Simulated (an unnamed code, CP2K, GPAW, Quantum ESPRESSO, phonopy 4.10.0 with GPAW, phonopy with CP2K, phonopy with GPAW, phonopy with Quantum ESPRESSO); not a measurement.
# BaRu3 (Pm-3m): modes at Γ in several programs, part 2 of 2

Wanted: relaxed cell and Γ modes of BaRu3 (Pm-3m), from more than one program.

Quantum ESPRESSO 7.5; DFT LDA, scalar-relativistic, plane waves, PseudoDojo norm-conserving pseudopotentials (first level; the others are named where they enter).

So far. Step 4 (Forces on displaced atoms, Quantum ESPRESSO LDA (own …): The largest force components lie between 0.047 and 0.086 eV/Å. Step 5 (Force constants by phonopy, Quantum ESPRESSO LDA (own …): The lowest optical mode at Γ is imaginary, 103i cm⁻¹.

The structure was built from a prototype and need not be the compound's stable phase.

## Step 7: Displaced cells, GPAW LDA (own cell)

Level of this step: DFT LDA, scalar-relativistic, plane waves, GPAW PAW setups (GPAW).

forces.py

```python
import os
import numpy as np
from ase.io import read, write
from gpaw import GPAW, PW, FermiDirac
from glob import glob
from ase.parallel import parprint, world

def calculator(label):
    return GPAW(mode=PW(600), xc='LDA', kpts={'size': (10, 10, 10), 'gamma': True}, occupations=FermiDirac(0.1),
                convergence={'forces': 1e-4, 'density': 1e-7}, maxiter=200, txt=label + '.txt')

forces = []
for name in sorted(glob('POSCAR-*')):
    atoms = read(name, format='vasp')
    atoms.calc = calculator(name.replace('POSCAR', 'disp'))
    forces.append(atoms.get_forces())
    parprint(name, 'energy', round(atoms.get_potential_energy(), 6), 'eV  largest force', round(float(abs(forces[-1]).max()), 5), 'eV/A', flush=True)
if world.rank == 0:
    np.save('forces.npy', np.array(forces))
```

POSCAR

```
Ba Ru
 1.0000000000000000
     4.0792021999999992    0.0000000000000000    0.0000000000000000
     0.0000000000000000    4.0792021999999992    0.0000000000000000
     0.0000000000000000    0.0000000000000000    4.0792021999999992
 Ba  Ru 
   1   3
Direct
  0.0000000000000000  0.0000000000000000  0.0000000000000000
  0.0000000000000000  0.5000000000000000  0.5000000000000000
  0.5000000000000000  0.0000000000000000  0.5000000000000000
  0.5000000000000000  0.5000000000000000  0.0000000000000000
```

displace.py

```python
import phonopy
from phonopy.interface.calculator import read_crystal_structure, write_supercells_with_displacements

cell, info = read_crystal_structure('POSCAR', interface_mode='vasp')
ph = phonopy.Phonopy(cell, supercell_matrix=[1, 1, 1], primitive_matrix='P')
ph.generate_displacements(distance=0.02)
write_supercells_with_displacements('vasp', ph.supercell, ph.supercells_with_displacements)
ph.save('phonopy_disp.yaml')
print(len(ph.supercells_with_displacements), 'displaced supercells of', len(ph.supercell), 'atoms')
```

Run with:

```bash
$ python displace.py
$ mpirun -n 4 gpaw python forces.py
```

The log of the run:

```text
POSCAR-001 energy -29.659297 eV  largest force 0.09706 eV/A
POSCAR-002 energy -29.660368 eV  largest force 0.05129 eV/A
```

Hardware: 4 MPI ranks of Arm Neoverse V1, shared host.

Numbers from this step:

```yaml
net_force_left_over_by_displaced_cell: 0, 0 eV/Å
```

The largest force components lie between 0.051 and 0.097 eV/Å.

## Step 8: From forces to phonons, GPAW LDA (own cell)

phonons.py

```python
import numpy as np
import phonopy

ph = phonopy.load('phonopy_disp.yaml', produce_fc=False, is_nac=False)
f = np.load('forces.npy')
ph.forces = f - f.mean(axis=1, keepdims=True)
ph.produce_force_constants()
ph.symmetrize_force_constants()
ph.run_qpoints([[0, 0, 0]])
print('THz', np.round(ph.qpoints.frequencies[0], 3))
ph.set_irreps([0, 0, 0], degeneracy_tolerance=0.05)
ph.show_irreps()
```

Run with:

```bash
$ python phonons.py
```

The log of the run:

```text
THz [-3.217 -3.217 -3.217 -0.     0.     0.     0.836  0.836  0.836  4.378
  4.378  4.378]

-------------------------------
  Irreducible representations
-------------------------------
q-point: [0. 0. 0.]
Point group: m-3m
Point group at q-point: m-3m

Original rotation matrices:

     1         2         3         4         5         6
 --------  --------  --------  --------  --------  --------
  1  0  0  -1  0  0   0 -1  0   0  1  0  -1  0  0   1  0  0
  0  1  0   0 -1  0   1  0  0  -1  0  0   0 -1  0   0  1  0
  0  0  1   0  0 -1   0  0  1   0  0 -1   0  0  1   0  0 -1

     7         8         9        10        11        12
 --------  --------  --------  --------  --------  --------
  0  1  0   0 -1  0   1  0  0  -1  0  0   0 -1  0   0  1  0
 -1  0  0   1  0  0   0 -1  0   0  1  0  -1  0  0   1  0  0
  0  0  1   0  0 -1   0  0 -1   0  0  1   0  0 -1   0  0  1

    13        14        15        16        17        18
 --------  --------  --------  --------  --------  --------
 -1  0  0   1  0  0   0  1  0   0 -1  0   0  0  1   0  0 -1
  0  1  0   0 -1  0   1  0  0  -1  0  0   1  0  0  -1  0  0
  0  0 -1   0  0  1   0  0 -1   0  0  1   0  1  0   0 -1  0

    19        20        21        22        23        24
 --------  --------  --------  --------  --------  --------
  0  0  1   0  0 -1   0  0  1   0  0 -1   0  0  1   0  0 -1
  0 -1  0   0  1  0  -1  0  0   1  0  0   0  1  0   0 -1  0
  1  0  0  -1  0  0   0 -1  0   0  1  0  -1  0  0   1  0  0

    25        26        27        28        29        30
 --------  --------  --------  --------  --------  --------
  0  0 -1   0  0  1   0  0 -1   0  0  1   0  0 -1   0  0  1
  1  0  0  -1  0  0   0 -1  0   0  1  0  -1  0  0   1  0  0
  0 -1  0   0  1  0  -1  0  0   1  0  0   0  1  0   0 -1  0

    31        32        33        34        35        36
 --------  --------  --------  --------  --------  --------
  0  0 -1   0  0  1   0  1  0   0 -1  0   1  0  0  -1  0  0
[...]
37        38        39        40        41        42
 --------  --------  --------  --------  --------  --------
[...]
43        44        45        46        47        48
 --------  --------  --------  --------  --------  --------
[...]
Transformation matrix:

 1.000  0.000  0.000
 0.000  1.000  0.000
 0.000  0.000  1.000

Rotation matrices after transformation matrix:

     E         i        C4        S4       C4^2       sgh
 --------  --------  --------  --------  --------  --------
[...]
C4        S4       C4^2       sgh       C2        sgd
 --------  --------  --------  --------  --------  --------
[...]
C4^2       sgh       C2        sgd       C3        S6
 --------  --------  --------  --------  --------  --------
[...]
C2        sgd       C3        S6        C4        S4
 --------  --------  --------  --------  --------  --------
[...]
C3        S6        C2        sgd       C3        S6
 --------  --------  --------  --------  --------  --------
[...]
C4        S4        C3        S6        C4        S4
 --------  --------  --------  --------  --------  --------
[...]
0  1  0   0 -1  0   0  0  1   0  0 -1   0  0  1   0  0 -1
  1  0  0  -1  0  0   1  0  0  -1  0  0   0 -1  0   0  1  0

    C3        S6        C2        sgd       C3        S6
 --------  --------  --------  --------  --------  --------
  0 -1  0   0  1  0  -1  0  0   1  0  0   0 -1  0   0  1  0
  0  0  1   0  0 -1   0  0  1   0  0 -1   0  0 -1   0  0  1
 -1  0  0   1  0  0   0  1  0   0 -1  0   1  0  0  -1  0  0

    C2        sgd       C3        S6        C4        S4
 --------  --------  --------  --------  --------  --------
 -1  0  0   1  0  0   0  1  0   0 -1  0   1  0  0  -1  0  0
  0  0 -1   0  0  1   0  0 -1   0  0  1   0  0 -1   0  0  1
  0 -1  0   0  1  0  -1  0  0   1  0  0   0  1  0   0 -1  0

Character table:

  1 (  -3.217): T1u
    ( 3,   0.0) ( 3, 180.0) ( 1,   0.0) ( 1, 180.0) ( 1, 180.0) ( 1,   0.0)
    ( 1,   0.0) ( 1, 180.0) ( 1, 180.0) ( 1,   0.0) ( 1, 180.0) ( 1,   0.0)
    ( 1, 180.0) ( 1,   0.0) ( 1, 180.0) ( 1,   0.0) ( 0,   0.0) ( 0,   0.0)
    ( 1, 180.0) ( 1,   0.0) ( 0,   0.0) ( 0,   0.0) ( 1,   0.0) ( 1, 180.0)
    ( 0,   0.0) ( 0,   0.0) ( 1, 180.0) ( 1,   0.0) ( 0,   0.0) ( 0,   0.0)
    ( 1,   0.0) ( 1, 180.0) ( 0,   0.0) ( 0,   0.0) ( 1,   0.0) ( 1, 180.0)
    ( 0,   0.0) ( 0,   0.0) ( 1, 180.0) ( 1,   0.0) ( 0,   0.0) ( 0,   0.0)
    ( 1, 180.0) ( 1,   0.0) ( 0,   0.0) ( 0,   0.0) ( 1,   0.0) ( 1, 180.0)

  4 (  -0.000): T1u
    ( 3,   0.0) ( 3, 180.0) ( 1,   0.0) ( 1, 180.0) ( 1, 180.0) ( 1,   0.0)
    ( 1,   0.0) ( 1, 180.0) ( 1, 180.0) ( 1,   0.0) ( 1, 180.0) ( 1,   0.0)
    ( 1, 180.0) ( 1,   0.0) ( 1, 180.0) ( 1,   0.0) ( 0,   0.0) ( 0,   0.0)
    ( 1, 180.0) ( 1,   0.0) ( 0,   0.0) ( 0,   0.0) ( 1,   0.0) ( 1, 180.0)
    ( 0,   0.0) ( 0,   0.0) ( 1, 180.0) ( 1,   0.0) ( 0,   0.0) ( 0,   0.0)
    ( 1,   0.0) ( 1, 180.0) ( 0,   0.0) ( 0,   0.0) ( 1,   0.0) ( 1, 180.0)
    ( 0,   0.0) ( 0,   0.0) ( 1, 180.0) ( 1,   0.0) ( 0,   0.0) ( 0,   0.0)
    ( 1, 180.0) ( 1,   0.0) ( 0,   0.0) ( 0,   0.0) ( 1,   0.0) ( 1, 180.0)

  7 (   0.836): T2u
[...]
10 (   4.378): T1u
    ( 3,   0.0) ( 3, 180.0) ( 1,   0.0) ( 1, 180.0) ( 1, 180.0) ( 1,   0.0)
    ( 1,   0.0) ( 1, 180.0) ( 1, 180.0) ( 1,   0.0) ( 1, 180.0) ( 1,   0.0)
    ( 1, 180.0) ( 1,   0.0) ( 1, 180.0) ( 1,   0.0) ( 0,   0.0) ( 0,   0.0)
    ( 1, 180.0) ( 1,   0.0) ( 0,   0.0) ( 0,   0.0) ( 1,   0.0) ( 1, 180.0)
    ( 0,   0.0) ( 0,   0.0) ( 1, 180.0) ( 1,   0.0) ( 0,   0.0) ( 0,   0.0)
    ( 1,   0.0) ( 1, 180.0) ( 0,   0.0) ( 0,   0.0) ( 1,   0.0) ( 1, 180.0)
    ( 0,   0.0) ( 0,   0.0) ( 1, 180.0) ( 1,   0.0) ( 0,   0.0) ( 0,   0.0)
    ( 1, 180.0) ( 1,   0.0) ( 0,   0.0) ( 0,   0.0) ( 1,   0.0) ( 1, 180.0)
```

Numbers from this step:

| Item | Value |
| --- | --- |
| highest optical zone-centre mode (no LO-TO term) | 146.0 cm⁻¹ |
| lowest optical zone-centre mode | -107.3 cm⁻¹ |

No LO-TO term; unit eigenvectors of the mass-weighted matrix. The modes at Γ (shares of kinetic energy by element, %) (negative means imaginary):

```
mode  frequency (cm⁻¹)  symmetry  Ba %  Ru %
   1            -107.3       T1u    15    85
   2            -107.3       T1u    15    85
   3            -107.3       T1u    15    85
   4               0.0       T1u    31    69
   5               0.0       T1u    31    69
   6               0.0       T1u    31    69
   7              27.9       T2u     0   100
   8              27.9       T2u     0   100
   9              27.9       T2u     0   100
  10             146.0       T1u    53    47
  11             146.0       T1u    53    47
  12             146.0       T1u    53    47
```

The highest optical mode goes from 141 cm⁻¹ in the first level to 146 cm⁻¹, in a cell 0.4 % larger.

## Step 9: The two compared: Quantum ESPRESSO LDA PseudoDojo 80 (own cell) and GPAW LDA 600 (own cell)

Both runs label their modes, so like is set beside like.

Worked out from the results:

| Property | Result |
| --- | --- |
| root-mean-square difference | 12.15 cm⁻¹ |
| largest difference | 19.93 cm⁻¹ |

Optical modes, paired by symmetry label. Frequencies side by side, by row:

```
q (reciprocal lattice)  mode  Quantum ESPRESSO LDA PseudoDojo 80 (own cell) (cm⁻¹)  GPAW LDA 600 (own cell) (cm⁻¹)
                 0 0 0     1                                                -102.7                          -107.3
                 0 0 0     2                                                -102.7                          -107.3
                 0 0 0     3                                                -102.7                          -107.3
                 0 0 0     7                                                  7.95                           27.88
                 0 0 0     8                                                  7.95                           27.88
                 0 0 0     9                                                  7.95                           27.88
                 0 0 0    10                                                 141.1                             146
                 0 0 0    11                                                 141.1                             146
                 0 0 0    12                                                 141.1                             146
```

The largest difference on the solved modes is 19.9 cm⁻¹, 14 % of the first level's highest frequency, on a mode that goes from 8 to 28 cm⁻¹.

## Step 10: All levels side by side

Results are set side by side.

Optical modes at the zone centre, no LO-TO term. Levels:

```
                                        level  volume (Å³/atom)  highest (cm⁻¹)  median (cm⁻¹)  lowest optical (cm⁻¹)  imaginary modes
Quantum ESPRESSO LDA PseudoDojo 80 (own cell)              16.9           141.1              8                 -102.7                3
                      GPAW LDA 600 (own cell)             16.97             146           27.9                 -107.3                3
```

The highest mode spans 141.1 to 146.0 cm⁻¹ over the rows.

## Step 11: Summary of results

```yaml
space_group_after_relaxation: Pm-3m
highest_and_lowest_optical_mode_quantum_espresso_lda_pseudodojo_80_own_cell: 141 and -103 cm⁻¹
highest_and_lowest_optical_mode_gpaw_lda_600_own_cell: 146 and -107 cm⁻¹
highest_optical_zone_centre_mode_no_lo_to_term_first_level: 141.1 cm⁻¹
```

What this shows: With Quantum ESPRESSO LDA the optical modes of BaRu3 at the zone centre run from 103i to 141 cm⁻¹, so the structure is a saddle point at this level. Each in its own relaxed cell, GPAW LDA 600 misses Quantum ESPRESSO LDA PseudoDojo 80 by 8.6 % of its highest frequency (root mean square). Imaginary modes count as negative numbers here; near zero a small change of the force constants moves a frequency far, so these shares overstate differences in soft modes and another measure could rank the levels otherwise. Run on this crystal but set aside and not shown: CP2K GFN1-xTB (far from the first level; it missed the first level by 224 % in the root mean square). Every level has imaginary modes at the zone centre, so this structure is a saddle point. These are harmonic frequencies at zero temperature: anharmonic shifts and linewidths and thermal expansion are left out. Spin-orbit coupling is left out, which can matter for the heavy elements here. In a metal the frequencies hang on the k mesh and the smearing, most of all near Kohn anomalies. The unnamed code's run uses PAW files made for PBE under another functional. The structure is a hypothetical one, built on a prototype. The electrons are smeared by 0.1 eV in the forces, which acts like an electron temperature; in a metal or semimetal, modes can move by several per cent with it and with the k mesh.

[Host names and launcher messages were left out of these logs when they were recorded.]

[Logs are printed without paths, hosts, clocks, repeated set-up lines and the standing remarks that a program may print on its own settings, such as how far it seeks lower states.]

[Hosts, paths, dates, database ids (printed as entryN), source tags and the programs' standing remarks are cut or masked in the printed files.]
